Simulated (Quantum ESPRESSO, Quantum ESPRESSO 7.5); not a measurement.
**KTaO3, cubic perovskite type, strained in the (001) plane: a series in biaxial strain in the plane**

What law, if any, do the results for KTaO3, cubic perovskite type, strained in the (001) plane follow against biaxial strain in the plane?

Calculated with Quantum ESPRESSO 7.5; plane-wave DFT, PBE, JTH PAW pseudopotentials.

## Step 1: Starting point

It takes space group Pm-3m (No. 221, cubic). The conventional cell has a = 4.030 Å, b = 4.030 Å, c = 4.030 Å, α = 90.00°, β = 90.00°, γ = 90.00°. Nearest to K lie 12 O at 2.85 Å. O has 2 Ta at 2.02 Å and 4 K at 2.85 Å nearest. Ta has 6 O at 2.02 Å nearest. Farther neighbours and most contacts between anions are not listed.

Set-up: The cubic cell is relaxed first; each member is held at its strain in the plane while the axis along [001] relaxes. pwcond (ikind = 0) gives the complex bands along [001] at three points across. Fixed occupations.

Members -2, -1, 0, 1 and 2 took the same steps and show in the table alone.

## Step 2: Variable-cell relaxation of the reference

The bulk crystal is relaxed in cell and atoms; the members are built on its lattice constants.

Contents of ref.vc.in:

```
&control
  prefix = 'ref.vc'
  outdir = './out'
  pseudo_dir = './pseudo'
  nstep = 40
  forc_conv_thr = 0.001
  calculation = 'vc-relax'
/
&system
  ibrav = 0
  nat = 5
  ntyp = 3
  ecutwfc = 56
  ecutrho = 448
  occupations = 'fixed'
/
&electrons
  conv_thr = 1e-10
  mixing_beta = 0.6
  electron_maxstep = 120
/
&ions
/
&cell
  press_conv_thr = 0.2
/
ATOMIC_SPECIES
  K   39.0983  K.GGA_PBE-JTH.UPF
  O   15.9990  O.GGA_PBE-JTH.UPF
  Ta  180.9479  Ta.GGA_PBE-JTH.UPF
CELL_PARAMETERS angstrom
  4.03000000000000 0.00000000000000 0.00000000000000
  0.00000000000000 4.03000000000000 0.00000000000000
  0.00000000000000 0.00000000000000 4.03000000000000
ATOMIC_POSITIONS crystal
  K   0.000000000000 0.000000000000 0.000000000000
  O   0.500000000000 0.500000000000 0.000000000000
  Ta  0.500000000000 0.500000000000 0.500000000000
  O   0.500000000000 0.000000000000 0.500000000000
  O   0.000000000000 0.500000000000 0.500000000000
K_POINTS automatic
  6 6 6 0 0 0
```

On the command line:

```
$ OMP_NUM_THREADS=1 mpirun -n 4 pw.x -nk 4 -in ref.vc.in > ref.vc.out
```

Output:

```text
Program PWSCF v.7.5 starts
[citation notice left out]

     Parallel version (MPI & OpenMP), running on       4 processor cores
     Number of MPI processes:                 4
     Threads/MPI process:                     1

     MPI processes distributed on     1 nodes
[...]
Current dimensions of program PWSCF are:
     Max number of different atomic species (ntypx) = 10
     Max number of k-points (npk) =  40000
     Max angular momentum in pseudopotentials (lmaxx) =  4
     file K.GGA_PBE-JTH.UPF: wavefunction(s)  3S 4S 3P 4P 0D renormalized
     file O.GGA_PBE-JTH.UPF: wavefunction(s)  0S 2P 0P renormalized
     file Ta.GGA_PBE-JTH.UPF: wavefunction(s)  5S 6S 5P 6P 5D 0D renormalized
     Message from routine setup:
     using ibrav=0 with symmetry is DISCOURAGED, use correct ibrav instead

     K-points division:     npool     =       4
     Subspace diagonalization in iterative solution of the eigenvalue problem:
     a serial algorithm will be used

     G-vector sticks info
     --------------------
     sticks:   dense  smooth     PW     G-vecs:    dense   smooth      PW
     Sum        2077    1041    305                70751    25173    4067

     Using Slab Decomposition

     bravais-lattice index     =            0
     lattice parameter (alat)  =       7.6156  a.u.
     unit-cell volume          =     441.6841 (a.u.)^3
     number of atoms/cell      =            5
     number of atomic types    =            3
     number of electrons       =        40.00
     number of Kohn-Sham states=           20
     kinetic-energy cutoff     =      56.0000  Ry
     charge density cutoff     =     448.0000  Ry
     scf convergence threshold =      1.0E-10
     mixing beta               =       0.6000
     number of iterations used =            8  plain     mixing
     energy convergence thresh.=      1.0E-04
     force convergence thresh. =      1.0E-03
     press convergence thresh. =      2.0E-01
     Exchange-correlation= SLA PW PBX PBC
                           (   1   4   3   4   0   0   0)
     nstep                     =           40

     celldm(1)=   7.615596  celldm(2)=   0.000000  celldm(3)=   0.000000
     celldm(4)=   0.000000  celldm(5)=   0.000000  celldm(6)=   0.000000

     crystal axes: (cart. coord. in units of alat)
               a(1) = (   1.000000   0.000000   0.000000 )
               a(2) = (   0.000000   1.000000   0.000000 )
               a(3) = (   0.000000   0.000000   1.000000 )

     reciprocal axes: (cart. coord. in units 2 pi/alat)
               b(1) = (  1.000000  0.000000  0.000000 )
               b(2) = (  0.000000  1.000000  0.000000 )
               b(3) = (  0.000000  0.000000  1.000000 )

     PseudoPot. # 1 for K  read from file:
     ./pseudo/K.GGA_PBE-JTH.UPF
     Pseudo is Projector augmented-wave + core cor, Zval =  9.0
     Generated using ATOMPAW code
     Shape of augmentation charge: SINC**2
     Using radial grid of 1013 points,  5 beta functions with:
                l(1) =   0
                l(2) =   0
                l(3) =   1
                l(4) =   1
                l(5) =   2
     Q(r) pseudized with 0 coefficients

     PseudoPot. # 2 for O  read from file:
     ./pseudo/O.GGA_PBE-JTH.UPF
     Pseudo is Projector augmented-wave + core cor, Zval =  6.0
     Generated using ATOMPAW code
     Shape of augmentation charge: SINC**2
     Using radial grid of  943 points,  4 beta functions with:
                l(1) =   0
                l(2) =   0
                l(3) =   1
                l(4) =   1
     Q(r) pseudized with 0 coefficients

     PseudoPot. # 3 for Ta read from file:
     ./pseudo/Ta.GGA_PBE-JTH.UPF
     Pseudo is Projector augmented-wave + core cor, Zval = 13.0
     Generated using ATOMPAW code
     Shape of augmentation charge: SINC**2
     Using radial grid of 1120 points,  6 beta functions with:
                l(1) =   0
                l(2) =   0
                l(3) =   1
                l(4) =   1
                l(5) =   2
                l(6) =   2
     Q(r) pseudized with 0 coefficients

     atomic species   valence    mass     pseudopotential
     K                 9.00    39.09830     K ( 1.00)
     O                 6.00    15.99900     O ( 1.00)
     Ta               13.00   180.94790     Ta( 1.00)

     48 Sym. Ops., with inversion, found

   Cartesian axes

     site n.     atom                  positions (alat units)
         1        K      tau(   1) = (   0.0000000   0.0000000   0.0000000  )
         2        O      tau(   2) = (   0.5000000   0.5000000   0.0000000  )
         3        Ta     tau(   3) = (   0.5000000   0.5000000   0.5000000  )
         4        O      tau(   4) = (   0.5000000   0.0000000   0.5000000  )
         5        O      tau(   5) = (   0.0000000   0.5000000   0.5000000  )

     number of k points=    20
                       cart. coord. in units 2pi/alat
        k(    1) = (   0.0000000   0.0000000   0.0000000), wk =   0.0092593
        k(    2) = (   0.0000000   0.0000000   0.1666667), wk =   0.0555556
        k(    3) = (   0.0000000   0.0000000   0.3333333), wk =   0.0555556
        k(    4) = (   0.0000000   0.0000000  -0.5000000), wk =   0.0277778
        k(    5) = (   0.0000000   0.1666667   0.1666667), wk =   0.1111111
        k(    6) = (   0.0000000   0.1666667   0.3333333), wk =   0.2222222
        k(    7) = (   0.0000000   0.1666667  -0.5000000), wk =   0.1111111
        k(    8) = (   0.0000000   0.3333333   0.3333333), wk =   0.1111111
        k(    9) = (   0.0000000   0.3333333  -0.5000000), wk =   0.1111111
        k(   10) = (   0.0000000  -0.5000000  -0.5000000), wk =   0.0277778
[...]
k(   20) = (  -0.5000000  -0.5000000  -0.5000000), wk =   0.0092593

     Dense  grid:    70751 G-vectors     FFT dimensions: (  54,  54,  54)

     Smooth grid:    25173 G-vectors     FFT dimensions: (  40,  40,  40)

     Estimated max dynamical RAM per process >     117.39 MB

     Estimated total dynamical RAM >     417.75 MB

     Initial potential from superposition of free atoms

     starting charge      39.9803, renormalised to      40.0000
     Starting wfcs are   55 randomized atomic wfcs
     Checking if some PAW data can be deallocated...

     total cpu time spent up to now is        2.6 secs

     per-process dynamical memory:    67.9 Mb

     Self-consistent Calculation

     iteration #  1     ecut=    56.00 Ry     beta= 0.60
     Davidson diagonalization with overlap
     ethr =  1.00E-02,  avg # of iterations =  1.1

     total cpu time spent up to now is        3.2 secs

     total energy              =    -964.82305248 Ry
[...]
celldm(4)=   0.000000  celldm(5)=   0.000000  celldm(6)=   0.000000

     crystal axes: (cart. coord. in units of alat)
               a(1) = (   0.997435   0.000000   0.000000 )
               a(2) = (   0.000000   0.997435   0.000000 )
               a(3) = (   0.000000   0.000000   0.997435 )

     reciprocal axes: (cart. coord. in units 2 pi/alat)
               b(1) = (  1.002572  0.000000  0.000000 )
               b(2) = (  0.000000  1.002572  0.000000 )
               b(3) = (  0.000000  0.000000  1.002572 )

     PseudoPot. # 1 for K  read from file:
     ./pseudo/K.GGA_PBE-JTH.UPF
     Pseudo is Projector augmented-wave + core cor, Zval =  9.0
     Generated using ATOMPAW code
     Shape of augmentation charge: SINC**2
     Using radial grid of 1013 points,  5 beta functions with:
                l(1) =   0
                l(2) =   0
                l(3) =   1
                l(4) =   1
                l(5) =   2
     Q(r) pseudized with 0 coefficients

     PseudoPot. # 2 for O  read from file:
     ./pseudo/O.GGA_PBE-JTH.UPF
     Pseudo is Projector augmented-wave + core cor, Zval =  6.0
     Generated using ATOMPAW code
     Shape of augmentation charge: SINC**2
     Using radial grid of  943 points,  4 beta functions with:
                l(1) =   0
                l(2) =   0
                l(3) =   1
                l(4) =   1
     Q(r) pseudized with 0 coefficients

     PseudoPot. # 3 for Ta read from file:
     ./pseudo/Ta.GGA_PBE-JTH.UPF
     Pseudo is Projector augmented-wave + core cor, Zval = 13.0
     Generated using ATOMPAW code
     Shape of augmentation charge: SINC**2
     Using radial grid of 1120 points,  6 beta functions with:
                l(1) =   0
                l(2) =   0
                l(3) =   1
                l(4) =   1
                l(5) =   2
                l(6) =   2
     Q(r) pseudized with 0 coefficients

     atomic species   valence    mass     pseudopotential
     K                 9.00    39.09830     K ( 1.00)
     O                 6.00    15.99900     O ( 1.00)
     Ta               13.00   180.94790     Ta( 1.00)

     48 Sym. Ops., with inversion, found

   Cartesian axes

     site n.     atom                  positions (alat units)
         1        K      tau(   1) = (   0.0000000   0.0000000   0.0000000  )
         2        O      tau(   2) = (   0.4987174   0.4987174   0.0000000  )
         3        Ta     tau(   3) = (   0.4987174   0.4987174   0.4987174  )
         4        O      tau(   4) = (   0.4987174   0.0000000   0.4987174  )
         5        O      tau(   5) = (   0.0000000   0.4987174   0.4987174  )

     number of k points=    20
                       cart. coord. in units 2pi/alat
        k(    1) = (   0.0000000   0.0000000   0.0000000), wk =   0.0092593
        k(    2) = (   0.0000000   0.0000000   0.1670953), wk =   0.0555556
        k(    3) = (   0.0000000   0.0000000   0.3341906), wk =   0.0555556
        k(    4) = (   0.0000000   0.0000000  -0.5012859), wk =   0.0277778
        k(    5) = (   0.0000000   0.1670953   0.1670953), wk =   0.1111111
        k(    6) = (   0.0000000   0.1670953   0.3341906), wk =   0.2222222
        k(    7) = (   0.0000000   0.1670953  -0.5012859), wk =   0.1111111
        k(    8) = (   0.0000000   0.3341906   0.3341906), wk =   0.1111111
        k(    9) = (   0.0000000   0.3341906  -0.5012859), wk =   0.1111111
        k(   10) = (   0.0000000  -0.5012859  -0.5012859), wk =   0.0277778
[...]
k(   20) = (  -0.5012859  -0.5012859  -0.5012859), wk =   0.0092593

     Dense  grid:    70319 G-vectors     FFT dimensions: (  54,  54,  54)

     Smooth grid:    24837 G-vectors     FFT dimensions: (  40,  40,  40)

     Estimated max dynamical RAM per process >     118.41 MB

     Estimated total dynamical RAM >     422.13 MB

     Initial potential from superposition of free atoms

     starting charge      39.9803, renormalised to      40.0000
     Starting wfcs are   55 randomized atomic wfcs
     Checking if some PAW data can be deallocated...

     total cpu time spent up to now is       37.5 secs

     per-process dynamical memory:    86.5 Mb

     Self-consistent Calculation

     iteration #  1     ecut=    56.00 Ry     beta= 0.60
     Davidson diagonalization with overlap
     ethr =  1.00E-06,  avg # of iterations = 10.2

     total cpu time spent up to now is       38.8 secs

     total energy              =    -964.91354736 Ry
     estimated scf accuracy    <       1.72761366 Ry

[...]
iteration # 34     ecut=    56.00 Ry     beta= 0.60
[...]
End of self-consistent calculation

          k = 0.0000 0.0000 0.0000 (  3071 PWs)   bands (ev):

   -59.3695 -25.8018 -25.8018 -25.8018 -18.9247  -9.0483  -8.3585  -8.3585
    -2.4696  -2.4696  -2.4696   5.9762   5.9762   5.9762   7.3819   7.3819
     7.3819   7.7726   7.7726   7.7726

          k = 0.0000 0.0000 0.1671 (  3074 PWs)   bands (ev):

   -59.3693 -25.8224 -25.8010 -25.8010 -18.9186  -8.9807  -8.3533  -8.2182
    -2.4608  -2.4608  -2.4376   5.3104   5.9535   5.9535   6.9911   6.9911
     7.1311   7.2683   7.6644   7.6644

          k = 0.0000 0.0000 0.3342 (  3098 PWs)   bands (ev):

   -59.3690 -25.8634 -25.7995 -25.7995 -18.9065  -8.9357  -8.3428  -7.7979
    -2.4429  -2.4429  -2.3727   3.8007   5.9165   5.9165   6.3702   6.3702
     6.5219   7.0542   7.5864   7.5864

          k = 0.0000 0.0000-0.5013 (  3082 PWs)   bands (ev):

   -59.3688 -25.8836 -25.7988 -25.7988 -18.9005  -8.9373  -8.3375  -7.5314
    -2.4339  -2.4339  -2.3398   3.0549   5.9241   5.9241   6.0963   6.0963
     6.3225   6.9530   7.5580   7.5580

          k = 0.0000 0.1671 0.1671 (  3077 PWs)   bands (ev):

   -59.3692 -25.8219 -25.8214 -25.8003 -18.9133  -8.8882  -8.2634  -8.1816
    -2.4739  -2.4504  -2.4050   5.2312   5.3581   5.9249   6.2331   6.7728
     7.1088   7.2664   7.4004   7.5508

          k = 0.0000 0.1671 0.3342 (  3101 PWs)   bands (ev):

   -59.3688 -25.8624 -25.8200 -25.7988 -18.9026  -8.8103  -8.2283  -7.8074
    -2.4611  -2.4297  -2.3779   3.7983   5.1924   5.5383   5.8710   6.2652
     6.8126   7.1944   7.2338   7.5578

[...]
highest occupied level (ev):     8.4069

!    total energy              =    -965.69672487 Ry
     total all-electron energy =      -965.696725 Ry
     estimated scf accuracy    <          1.1E-13 Ry

     The total energy is the sum of the following terms:
     one-electron contribution =     -68.84811323 Ry
     hartree contribution      =      59.24133230 Ry
     xc contribution           =     -57.02917837 Ry
     ewald contribution        =    -205.74657483 Ry
     one-center paw contrib.   =    -693.31419074 Ry

     convergence has been achieved in  34 iterations

     Forces acting on atoms (cartesian axes, Ry/au):

     atom    1 type  1   force =     0.00000000    0.00000000    0.00000000
     atom    2 type  2   force =     0.00000000    0.00000000    0.00000000
     atom    3 type  3   force =     0.00000000    0.00000000    0.00000000
     atom    4 type  2   force =     0.00000000    0.00000000    0.00000000
     atom    5 type  2   force =     0.00000000    0.00000000    0.00000000

     Total force =     0.000000     Total SCF correction =     0.000000

     Computing stress (Cartesian axis) and pressure

          total   stress  (Ry/bohr**3)                   (kbar)     P=        0.00
   0.00000003   0.00000000   0.00000000            0.00        0.00        0.00
   0.00000000   0.00000003   0.00000000            0.00        0.00        0.00
   0.00000000   0.00000000   0.00000003            0.00        0.00        0.00

[...]
=------------------------------------------------------------------------------=
   JOB DONE.
=------------------------------------------------------------------------------=
```

It took 62 s on 4 MPI ranks of Intel Xeon Platinum 8559C (Emerald Rapids), shared host; peak memory 0.7 GiB; 4.1 min of CPU time.

The steps of the relaxation:

```tsv
step	energy less that of the first step (eV)	largest force (eV/Å)	volume (Å³)
1	0.0000	0.0000	65.45
2	-0.0023	0.0000	64.97
3	-0.0023	0.0000	64.95
4	-0.0008	0.0000	64.95
```

```tsv
conventional cell, symmetrised	before	after	change
a (Å)	4.030	4.020	-0.3 %
b (Å)	4.030	4.020	-0.3 %
c (Å)	4.030	4.020	-0.3 %
volume (Å³/atom)	13.09	12.99	-0.8 %
```

The relaxed structure:

```xyz
5
Lattice="4.0197 0.0000 0.0000 0.0000 4.0197 0.0000 0.0000 0.0000 4.0197" Properties=species:S:1:pos:R:3 pbc="T T T"
K     0.0000    0.0000    0.0000
O     2.0098    2.0098    0.0000
Ta    2.0098    2.0098    2.0098
O     2.0098    0.0000    2.0098
O     0.0000    2.0098    2.0098
```

 The last row is no step: it is a fresh SCF in the final cell with a new plane-wave basis, +1 meV from the row before.

Read from the output:

| Item | Value |
| --- | --- |
| free energy | -13138.9733 eV |
| valence top, on the run's zero | 8.407 eV |

(Continued in part 2 of 6.)

[Logs are printed without paths, hosts, clocks, repeated set-up lines and the standing remarks that a program may print on its own settings, such as how far it seeks lower states.]

[Hosts, paths, dates, database ids (printed as entryN), source tags and the programs' standing remarks are cut or masked in the printed files.]

[Maps of the electrostatic potential energy from the unnamed code leave out the sawtooth potential of an applied field or a dipole correction, so their vacuum need not be flat; planar profiles and work functions include it.]
